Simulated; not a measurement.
## Hf2COS MXene monolayer in a perpendicular field

Aim: how the Hf2COS MXene monolayer screens a field along its normal, and what the field does to its bands. A positive field points along +c.

Calculated with an electronic-structure code; plane-wave DFT, PBE-D3(BJ), built-in PAW (set soft_1); PAW set soft_1.

Most raw output is cut from this account.

## Step 1: Starting point

The cell holds 5 atoms: 1 S, 2 Hf, 1 C and 1 O. Cell: a = 3.289 Å, b = 3.289 Å, c = 42.187 Å, α = 90.0°, β = 90.0°, γ = 120.0°. Vacuum lies along c.

## Step 2: Relaxation

The starting cell is a guess, so the in-plane lattice and the atoms are relaxed first, with the slab cut off from its images along the normal.

Input file input.yaml:

```yaml
crystal:
  lattice:
    - [3.289, 0.0, 0.0]
    - [-1.6445, 2.848357553, 0.0]
    - [0.0, 0.0, 42.1866226628]
  atoms:
    - { symbol: S, position: [0.3333333333, 0.6666666667, 0.4337867989] }
    - { symbol: Hf, position: [0.6666666667, 0.3333333333, 0.4767482254] }
    - { symbol: C, position: [0.0, 0.0, 0.5075103887] }
    - { symbol: Hf, position: [0.3333333333, 0.6666666667, 0.5382725519] }
    - { symbol: O, position: [0.6666666667, 0.3333333333, 0.5662132011] }
  periodic: [true, true, false]
kpoints:
  mp_grid: { grid: [12, 12, 1] }
hamiltonian:
  xc: pbe
  dispersion: d3bj
  pseudopotentials: { kind: paw, paw: { folder: soft_1 } }
scf:
  occupations: { method: fermi_dirac, width: 0.05 }
  convergence: { dr2_threshold: 1.0e-09 }
relax:
  f_tol: 0.004
  max_steps: 90
  cell: {}
output:
  write_potential: true
  write_density: true
  volumetric_format: npy
```

Launch:

```sh
> dft run input.yaml --threads 2 --pin off --max-ram 3072MiB --backend cpu --events-out ev --progress --plain --runs-dir out
```

The job ended after 3.4 min (2 threads of Arm Neoverse V1, shared host; peak memory 0.8 GiB).

The steps of the relaxation:

| step | energy less that of the first step (eV) | largest force component (eV/Å) | volume (Å³) |
| --- | --- | --- | --- |
| 1 | 0.0000 | 4.1533 | 395.21 |
| 2 | -0.4877 | 2.3903 | 399.00 |
| 3 | -0.5364 | 1.1121 | 416.81 |
| 4 | -0.6433 | 0.1960 | 404.38 |
| 5 | -0.6459 | 0.0472 | 404.73 |
| 6 | -0.6459 | 0.0051 | 405.02 |
| 7 | -0.6459 | 0.0090 | 404.97 |
| 8 | -0.6459 | 0.0014 | 404.99 |
| 9* | -0.6486 | 0.0023 | 404.99 |
| 10 | -0.6486 | 0.0007 | 405.15 |
| 11* | -0.6486 | 0.0007 | 405.15 |

Relaxation steps marked * repeat the geometry before them on a plane-wave basis chosen anew for their cell, so energy and pressure can jump there. Relaxation step 7 was tried and not accepted.

Forces are held to the 6 operations that the run works with; a distortion that breaks them can't arise in this run.

| cell as run | before | after | change |
| --- | --- | --- | --- |
| a (Å) | 3.289 | 3.330 | +1.2 % |
| b (Å) | 3.289 | 3.330 | +1.2 % |

The atoms that moved most (Å, along periodic axes as changes of fractional coordinates times the final cell, across vacuum about the mean position):

| atom | dx | dy | dz | length |
| --- | --- | --- | --- | --- |
| O5 | 0.000 | 0.000 | -0.206 | 0.206 |
| S1 | 0.000 | 0.000 | 0.185 | 0.185 |
| Hf4 | 0.000 | 0.000 | 0.066 | 0.066 |
| Hf2 | 0.000 | 0.000 | -0.033 | 0.033 |
| C3 | 0.000 | 0.000 | -0.013 | 0.013 |

Final coordinates:

```xyz
5
Lattice="3.3301 0.0000 0.0000 -1.6650 2.8839 0.0000 0.0000 0.0000 42.1866" Properties=species:S:1:pos:R:3
S     0.0000    1.9226   18.4850
Hf    1.6650    0.9613   20.0798
C     0.0000    0.0000   21.3972
Hf    0.0000    1.9226   22.7742
O     1.6650    0.9613   23.6809
```

This step gave:

```yaml
energy_at_zero_smearing: -33172.0940 eV
```

The lattice constant a goes from 3.289 to 3.330 Å.

## Step 3: Atoms held, field 0

A sawtooth potential applies the field, turning back in the middle of the vacuum. With the dipole correction the typed value is the field outside the slab. The induced dipole is small, so the SCF threshold is tight.

The cell differs from the one that the last finished run ended in (c 42.187 → 23.196 Å).

Input file input.yaml:

```yaml
crystal:
  lattice:
    - [3.33009622, 0.0, 0.0]
    - [-1.66504811, 2.8839479236, 0.0]
    - [0.0, 0.0, 23.1958710965]
  atoms:
    - { symbol: S, position: [0.3333333333, 0.6666666667, 0.3880000868] }
    - { symbol: Hf, position: [0.6666666667, 0.3333333333, 0.4567532067] }
    - { symbol: C, position: [0.0, 0.0, 0.5135482044] }
    - { symbol: Hf, position: [0.3333333333, 0.6666666667, 0.5729135639] }
    - { symbol: O, position: [0.6666666667, 0.3333333333, 0.6119999132] }
kpoints:
  mp_grid: { grid: [18, 18, 1] }
  band_path:
    path: [[0, 0, 0], [0.5, 0, 0], [0.33333333, 0.33333333, 0], [0, 0, 0]]
    npoints: 16
hamiltonian:
  xc: pbe
  dispersion: d3bj
  pseudopotentials: { kind: paw, paw: { folder: soft_1 } }
scf:
  occupations: { method: fermi_dirac, width: 0.02585 }
  convergence: { dr2_threshold: 1.0e-10 }
efield:
  axis: 3
  dipole_correction: true
  ramp_position: 0.97
  ramp_width: 0.06
  amplitude: 0
output:
  dos: { projected: true, e_range: [-6, 5] }
  write_potential: true
  write_density: true
  volumetric_format: npy
  elf: true
```

Wall time 36 s (2 threads); peak memory 0.66 GiB.

Numbers from this step:

| Quantity | Value |
| --- | --- |
| energy at zero smearing | -33172.0950 eV |
| work function, upper face | 4.641 eV |
| work function, lower face | 5.982 eV |
| dipole along the normal | 0.07114 e·Å |
| step between the vacuum levels | -1.340 eV |

Running mean over a fixed 2.8 Å (it still follows the layers) of the planar mean; the ramp of the sawtooth is left out. Electron's electrostatic potential energy less the Fermi level against z:

z (Å), electron's electrostatic potential energy less the Fermi level (eV) and a bar from the least value:
```
      3.0       5.98 ##############################
      3.5       5.98 ##############################
      4.0       5.98 ##############################
      4.5       5.98 ##############################
      5.0       5.98 ##############################
      5.5       5.98 ##############################
      6.0       5.95 ##############################
      6.5       5.84 ##############################
      7.0       5.24 #############################
      7.5       3.42 #########################
      8.0       1.07 ####################
      8.5      -1.10 ################
      9.0      -3.73 ###########
      9.5      -6.47 #####
     10.0      -7.92 ##
     10.5      -8.00 ##
     11.0      -7.97 ##
     11.5      -8.12 ##
     12.0      -8.26 ##
     12.5      -8.65 #
     13.0      -9.12 
     13.5      -8.19 ##
     14.0      -6.41 #####
     14.5      -3.87 ##########
     15.0      -0.93 ################
     15.5       2.07 ######################
     16.0       3.99 ##########################
     16.5       4.53 ###########################
     17.0       4.62 ###########################
     17.5       4.64 ###########################
     18.0       4.64 ###########################
     18.5       4.64 ###########################
     19.0       4.64 ###########################
     19.5       4.64 ###########################
     20.0       4.64 ###########################
```

The density of states has structure finer than the step of the table below, so its rows give means over 0.2 eV, whole bins alone (the curve runs from -6 to 1.99 eV). Peaks (eV: height): -5.75: 8.84, -5.04: 10.0, -4.76: 8.78, -3.57: 11.7, -2.66: 10.6, -2.53: 8.99, -1.56: 10.6.

Density of states against energy, zero at the Fermi level; means over each step:

| energy (eV) | density of states (states/eV a cell) |
| --- | --- |
| -5.8 | 4.63 |
| -5.6 | 2.17 |
| -5.4 | 1.43 |
| -5.2 | 4.05 |
| -5.0 | 6.29 |
| -4.8 | 5.35 |
| -4.6 | 2.82 |
| -4.4 | 1.42 |
| -4.2 | 4.12 |
| -4.0 | 2.64 |
| -3.8 | 1.64 |
| -3.6 | 5.69 |
| -3.4 | 2.01 |
| -3.2 | 0.878 |
| -3.0 | 3.39 |
| -2.8 | 4.67 |
| -2.6 | 7.06 |
| -2.4 | 4.22 |
| -2.2 | 3.26 |
| -2.0 | 1.99 |
| -1.8 | 2.47 |
| -1.6 | 4.32 |
| -1.4 | 2.27 |
| -1.2 | 2.64 |
| -1.0 | 2.33 |
| -0.8 | 1.18 |
| -0.6 | 0.624 |
| -0.4 | 0.387 |
| -0.2 | 0.302 |
| 0.0 | 0.502 |
| 0.2 | 0.816 |
| 0.4 | 0.835 |
| 0.6 | 0.941 |
| 0.8 | 1.06 |
| 1.0 | 1.20 |
| 1.2 | 1.65 |
| 1.4 | 1.59 |
| 1.6 | 1.02 |
| 1.8 | 0.811 |

Projected DOS per atom over height of the atomic layer and energy from the Fermi level. Layers: S Hf C Hf O from below.

Ten even steps from '_' (0.01 states/eV) to '@' (3.13 states/eV), each cell a mean:
```
__..__..__
__..__..__
__..__..__
__..______
__..______
__________
__________
..________
==__..____
==__::____
--__..____
::::--____
====**....
------....
..________
==::::__..
--....__..
..______--
......::%%
__....--@@
______..::
____..--**
```
Columns: height of the atomic layer (Å) from 9 to 14.2 (not evenly spaced); rows upwards: energy from the Fermi level (eV) from -5.96 to 1.96.

Electronic bands along the path, in eV, zero at the Fermi level:

| point | band 31 | band 32 | band 33 | band 34 | band 35 | band 36 | band 37 | band 38 |
| --- | --- | --- | --- | --- | --- | --- | --- | --- |
| Γ | -2.19 | -1.27 | 0.19 | 0.19 | 1.59 | 1.59 | 1.71 | 3.13 |
| halfway | -2.64 | -2.24 | -1.22 | -0.88 | 0.56 | 2.92 | 2.96 | 3.31 |
| M | -3.10 | -2.50 | -1.54 | -0.93 | -0.04 | 2.76 | 3.83 | 4.40 |
| halfway | -2.93 | -2.66 | -2.40 | -1.74 | 1.18 | 3.14 | 3.30 | 4.31 |
| K | -3.45 | -2.74 | -2.40 | -2.36 | 2.27 | 2.74 | 3.32 | 3.95 |
| halfway | -2.72 | -2.25 | -1.86 | -1.25 | 1.48 | 1.87 | 3.47 | 3.79 |
| Γ | -2.19 | -1.27 | 0.19 | 0.19 | 1.59 | 1.59 | 1.71 | 3.13 |

Valence density in the ca plane at fractional y = 0.333, with atoms of Hf and O within 0.2 Å of it. It is the smooth field of the valence electrons, not physical close to the nuclei.

Values in e/Å³, 5 rows by 16 columns, each cell a mean:
```
 0  0  0  0  0  0  1  5  1  0  1  1  0  0  0  0
 0  0  0  0  0  0  1 29  1  0  2  4  0  0  0  0
 0  0  0  0  0  0  1  6  1  0  1  1  0  0  0  0
 0  0  0  0  0  0  0  0  0  0  0  0  0  0  0  0
 0  0  0  0  0  0  0  0  0  0  0  0  0  0  0  0
```
Columns run along c (16.0 Å, from fractional 0.14 to 0.83 of the cell), rows up along a (3.3 Å). Atoms in or near the plane, at fractional coordinates: Hf at (0.46, 0.67), O at (0.61, 0.67).

Electrostatic potential energy in the ca plane at fractional y = 0.333, with atoms of Hf and O within 0.2 Å of it. With pseudopotentials it is smooth inside the atoms' cores, unlike the true potential.

Ten even steps from '0' (-32 eV) to '9' (7 eV), each cell a mean:
```
99999999999999999999886322578887777899999999
99999999999999999999873000168888720389999999
99999999999999999999862031057888500069999999
99999999999999999999872010158888600179999999
99999999999999999999875101378887754699999999
99999999999999999998887645788876678899999999
99999999999999999987778878888764467899999999
99999999999999999987778888888764457899999999
99999999999999999998888767788875568899999999
```
Columns run along c (16.0 Å, from fractional 0.08 to 0.77 of the cell; values clipped at the 3rd and 97th percentile), rows up along a (3.3 Å). Atoms in or near the plane, at fractional coordinates: Hf at (0.46, 0.67), O at (0.61, 0.67).

ELF in the ca plane at fractional y = 0.333, with atoms of Hf and O within 0.2 Å of it. It is the smooth field of the valence electrons, not physical close to the nuclei.

Values, 5 rows by 16 columns, each cell a mean:
```
0.00 0.00 0.00 0.00 0.08 0.35 0.30 0.58 0.28 0.21 0.47 0.72 0.26 0.02 0.00 0.00
0.00 0.00 0.00 0.00 0.01 0.08 0.31 0.84 0.32 0.15 0.65 0.70 0.39 0.03 0.00 0.00
0.00 0.00 0.00 0.00 0.08 0.34 0.31 0.61 0.27 0.20 0.49 0.73 0.27 0.02 0.00 0.00
0.00 0.00 0.00 0.02 0.33 0.73 0.60 0.19 0.57 0.32 0.17 0.18 0.05 0.00 0.00 0.00
0.00 0.00 0.00 0.02 0.34 0.74 0.61 0.19 0.58 0.33 0.16 0.16 0.04 0.00 0.00 0.00
```
Columns run along c (16.0 Å, from fractional 0.14 to 0.83 of the cell), rows up along a (3.3 Å). Atoms in or near the plane, at fractional coordinates: Hf at (0.46, 0.67), O at (0.61, 0.67).

The work function of the upper face is 4.64 eV.

## Step 4: Atoms held, field 0.1 V/Å

input.yaml, as its differences from that of step 3:

```diff
@@ -26,7 +26,6 @@
   dipole_correction: true
-  ramp_position: 0.97
-  ramp_width: 0.06
-  amplitude: 0
+  ramp_position: 0.9372
+  ramp_width: 0.1167
+  amplitude: 0.1
 output:
-  dos: { projected: true, e_range: [-6, 5] }
   write_potential: true
@@ -34,2 +33 @@
   volumetric_format: npy
-  elf: true
```

Elapsed: 36 s, on 2 threads; peak memory 0.63 GiB.

The dipole is 0.106 e·Å, 0.0350 e·Å from its value without field.

## Step 5: Single point, field -0.1 V/Å

input.yaml, as its differences from that of step 4:

```diff
@@ -28,3 +28,3 @@
   ramp_width: 0.1167
-  amplitude: 0.1
+  amplitude: -0.1
 output:
```

Elapsed: 37 s, on 2 threads; peak memory 0.64 GiB; 73 s of CPU time.

The dipole is 0.0361 e·Å, -0.0350 e·Å from its value without field.

## Step 6: Response, atoms held

This step: plane-wave DFT, PBE-D3(BJ), built-in PAW (set soft_1); response to a field along the normal, atoms held; PAW set soft_1.

The dipoles give the slope, and the difference of two potentials shows where the field is screened.

Numbers from this step:

```yaml
equivalent_conductor_thickness_p_eps_0ae: 6.600 Å
distance_between_the_outer_atoms: 5.196 Å
```

Table of dipole of the cell by applied field:

| applied field (V/Å) | dipole of the cell (e·Å) |
| --- | --- |
| -0.1000 | 0.0361 |
| 0.0000 | 0.0711 |
| 0.1000 | 0.106 |

Local field over the applied field, running mean. From the potentials at -0.1 and 0.1 V/Å; running mean over 2.5 Å. Local field over applied field against z:

| z (Å) | local field over applied field |
| --- | --- |
| 4.5 | 0.999 |
| 5.0 | 0.998 |
| 5.5 | 0.993 |
| 6.0 | 0.977 |
| 6.5 | 0.935 |
| 7.0 | 0.839 |
| 7.5 | 0.684 |
| 8.0 | 0.504 |
| 8.5 | 0.321 |
| 9.0 | 0.166 |
| 9.5 | 0.0759 |
| 10.0 | 0.0456 |
| 10.5 | 0.0393 |
| 11.0 | 0.0438 |
| 11.5 | 0.0493 |
| 12.0 | 0.0533 |
| 12.5 | 0.0589 |
| 13.0 | 0.0864 |
| 13.5 | 0.148 |
| 14.0 | 0.260 |
| 14.5 | 0.409 |
| 15.0 | 0.579 |
| 15.5 | 0.739 |
| 16.0 | 0.870 |
| 16.5 | 0.949 |
| 17.0 | 0.983 |
| 17.5 | 0.994 |
| 18.0 | 0.998 |
| 18.5 | 1.000 |
| 19.0 | 1.000 |

Electrons, planar mean, per unit field. The induced electron density by z:

| z (Å) | induced electron density (e/Å³ per V/Å) |
| --- | --- |
| 4.5 | 2.4e-6 |
| 5.0 | 8.5e-6 |
| 5.5 | 2.9e-5 |
| 6.0 | 9.7e-5 |
| 6.5 | 3.0e-4 |
| 7.0 | 8.7e-4 |
| 7.5 | 0.00217 |
| 8.0 | 0.00377 |
| 8.5 | 0.00261 |
| 9.0 | 7.9e-4 |
| 9.5 | 5.5e-4 |
| 10.0 | -7.7e-4 |
| 10.5 | -2.3e-4 |
| 11.0 | 3.3e-4 |
| 11.5 | 9.0e-5 |
| 12.0 | 2.7e-4 |
| 12.5 | -6.4e-4 |
| 13.0 | -8.7e-5 |
| 13.5 | -2.2e-4 |
| 14.0 | -0.00180 |
| 14.5 | -0.00203 |
| 15.0 | -0.00333 |
| 15.5 | -0.00176 |
| 16.0 | -6.8e-4 |
| 16.5 | -2.3e-4 |
| 17.0 | -7.3e-5 |
| 17.5 | -2.2e-5 |
| 18.0 | -6.4e-6 |
| 18.5 | -1.9e-6 |
| 19.0 | -5.4e-7 |

By hand: between -0.1 and 0.1 V/Å the dipole changes by 0.07006 e·Å, a slope of 0.3503 e·Å²/V. A perfect conductor of thickness t has p = ε₀AEt, so t = 180.95 × 0.3503 / 9.604 = 6.60 Å (e/ε₀ = 180.95 V·Å, A in Å²).

The induced dipole is that of a conductor 6.60 Å thick.

## Step 7: Outcome

| Quantity | Value |
| --- | --- |
| gap without field | none |
| work function, upper face | 4.64 eV |
| step between the vacuum levels | -1.34 eV |
| equivalent conductor thickness, atoms held | 6.60 Å |

**Reading.** The induced dipole equals that of a perfect conductor 6.60 Å thick, while the outer atoms lie 5.20 Å apart. The two faces differ: the vacuum level above lies 1.34 eV lower than the one below. There is no gap over 0.03 eV, with or without the field. The main runs have no spin polarisation; a magnetic state could lie lower and would change these results. Spin-orbit coupling is left out, which matters for the bands of elements this heavy. The MXene's terminations sit over the metal atoms of its far layer; the site over carbon or nitrogen, which some compounds prefer, was not run.

[Logs are printed without paths, hosts, clocks, repeated set-up lines and the standing remarks that a program may print on its own settings, such as how far it seeks lower states.]

[Hosts, paths, dates, database ids (printed as entryN), source tags and the programs' standing remarks are cut or masked in the printed files.]

[Maps of the electrostatic potential energy from the program leave out the sawtooth potential of an applied field or a dipole correction, so their vacuum need not be flat; planar profiles and work functions include it.]

[The density of states shown here was stored with 400 of the rows of the run's finer table, so its peaks can read low, often by over a quarter, or be missed, and its means over a window can be off by a tenth or more.]
